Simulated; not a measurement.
# Calculated records

## Cs4Sr3CaF12 (Ca on 25 % of the Sr sites, one arrangement): unfolded bands

It takes space group Im-3m (No. 229, cubic). The conventional cell has a = 9.466 Å, b = 9.466 Å, c = 9.466 Å, α = 90.00°, β = 90.00°, γ = 90.00°. Nearest to Cs lie 12 F at 3.35 Å. Nearest to Ca lie 6 F at 2.29 Å. Nearest to Sr lie 6 F at 2.37 to 2.44 Å. F has 1 Ca at 2.29 Å and 1 Sr at 2.44 Å and 4 Cs at 3.35 Å nearest. Nearest to F lie 2 Sr at 2.37 Å and 4 Cs at 3.35 Å. It derives from CsSrF3. Farther neighbours and most contacts between anions are not listed.

| Quantity | Value |
| --- | --- |
| method | DFT, PBE, plane-wave PAW, default files, scalar-relativistic |
| program | unnamed code |
| settings of one run | cutoff 420 eV, 4×4×4 k-mesh, Fermi-Dirac occupations, smearing width 0.02 eV, photon energies (21.2, 40.8, 1486.7, 5414.7, 5950) eV, gaussian fwhm 0.35 eV, lorentzian fwhm at zero 0.1 eV, lorentzian slope 0.05 eV per eV, sample temperature 20 K, light unpolarised, analyser angle 45 deg from the beam (unpolarised) or the polarisation (linear), emission gaussian fwhm 0.5 eV, DOS method Gaussian, spectral half width 0.05 eV, supercell matrix ([1, -1, -1], [-1, 1, -1], [1, 1, 1]), primitive lattice ([4.732908, 0.0, 0.0], [0.0, 4.732908, 0.0], [0.0, 0.0, 4.732908]) Å, paw |
| cost | 2 runs, 63 s in all on 4 threads of Arm Neoverse V2, shared host (the runs of this entry) |
| notes | The structure was built from a prototype and need not be the compound’s stable phase. The program’s warnings: gradients without spin orbit. Spin–orbit coupling is left out, which matters for the heavy atoms here. Semilocal Kohn–Sham gaps are too small. |
| least gap of the main run, on its meshes and path | 6.42 eV |
| valence top among the solved points | 0.00 eV, weight 0.86 at (0.50, 0.50, 0.50) of the small cell's zone |
| conduction bottom among the solved points | 6.42 eV, weight 0.99 at (0.00, 0.00, 0.00) of the small cell's zone |
| weight of the stored levels near the edges (6 eV each way at most) held by levels of under half a state | 26 %, in 19.8 levels a point |
| strongest listed peak within 13 eV of the zero, at 1486.7 eV | 4.8 eV binding, mostly Cs 5p |
| strongest listed peak within 13 eV of the zero, at 21.2 eV | 0.5 eV binding, mostly F 2p |

In Cs4Sr3CaF12 (Ca on 25 % of the Sr sites, one arrangement), 53 % of the unfolded weight of the stored levels near the edges (6 eV each way at most) lies in levels of weight 0.8 or more, which follow one band of the small cell, and 26 % in levels under 0.5 (counting the strongest levels, 40 or so a point); close or degenerate levels can share a band's weight without a visible splitting, and the cell has a gap of 6.42 eV. At 21.2 eV the valence spectrum has its highest listed peaks within 10.5 eV at 0.5 eV (F 2p) and 4.8 eV (Cs 5p).

[Hosts, paths, dates, database ids (printed as entryN), source tags and the programs' standing remarks are cut or masked in the printed files.]

[Maps of the electrostatic potential energy from the program leave out the sawtooth potential of an applied field or a dipole correction, so their vacuum need not be flat; work functions include it.]
